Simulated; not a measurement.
## 1T-SiSe2 monolayer: dipole of the cell against applied field, fitted and tested on a withheld row

System: 1T-SiSe2 monolayer, 2 Se and 1 Si in the cell. Cell as run: a = 3.474, b = 3.474, c = 20.875 Å, angles 90.0, 90.0, 120.0°, 3 atoms. From the study “1T-SiSe2 monolayer in a perpendicular field”.

Method: plane-wave DFT, PBE-D3(BJ), built-in PAW; response to a field along the normal, atoms held. The program's warnings: xc potential rough in thin density. Semilocal functionals give gaps that are too small, and excitons are not included. The field series itself is without spin-orbit coupling.

The table, with one value held back:

```tsv
applied field (V/Å)	dipole of the cell (e·Å)
-0.2	-0.0590
-0.1	-0.0295
0	0.0000
0.1	?
0.2	0.0590
0.35	0.1032
```

**Question.** What dipole of the cell should the row at applied field = 0.1 V/Å hold? Fit a suitable law to the other rows.

**Law.** In a weak field the induced dipole is proportional to the field, so the points should lie on a straight line whose intercept is the permanent dipole. In symbols, p = c0 + c1 F, with dipole of the cell in e·Å.

**Fit.** Least squares on 5 rows: the means are 0.05 for F and 0.01474 for the value; the sums about the means are Sxx = 0.2 and Sxy = 0.058985. So c1 = Sxy/Sxx = 0.294925 and c0 = 0.01474 − c1 × 0.05 = -6.2500e-6.

```tsv
applied field (V/Å)	computed	fit	computed − fit
-0.2	-0.0590	-0.05899	-0.00001
-0.1	-0.0295	-0.02950	0.00000
0	0.0000	-0.00001	0.00001
0.2	0.0590	0.05898	0.00002
0.35	0.1032	0.10322	-0.00002
```

The slope, 0.295 e Å²/V, is the response of the cell; times 14.40 eV Å it is a polarisability volume α of 4.25 Å³. Over the cell's area of 10.45 Å², 4πα/A = 5.11 Å, which in a slab model is d (1 − 1/ε).

**Prediction.** At applied field = 0.1 V/Å the law predicts 0.02949 e·Å. The computed value is 0.0295 e·Å, within one unit of its last digit of the prediction. The row lies between fitted rows, so this is an interpolation. The miss is of the size of the rounding of the printed values.

Wall times in the study that this comes from, which may hold more runs than are used here (PBE-D3(BJ), SiSe2, 3 atoms, k-mesh 18×18×1, cutoff 420 eV), all on 2 threads of Arm Neoverse V1, shared host:

| run | runs | wall time |
| --- | --- | --- |
| SCF, bands and DOS | 2 | 25 to 28 s each |
| SCF and bands | 4 | 15 to 16 s each |

[Logs are printed without paths, hosts, clocks, repeated set-up lines and the standing remarks that a program may print on its own settings, such as how far it seeks lower states.]

[Hosts, paths, dates, database ids (printed as entryN), source tags and the programs' standing remarks are cut or masked in the printed files.]

[Maps of the electrostatic potential energy from the program leave out the sawtooth potential of an applied field or a dipole correction, so their vacuum need not be flat; planar profiles and work functions include it.]
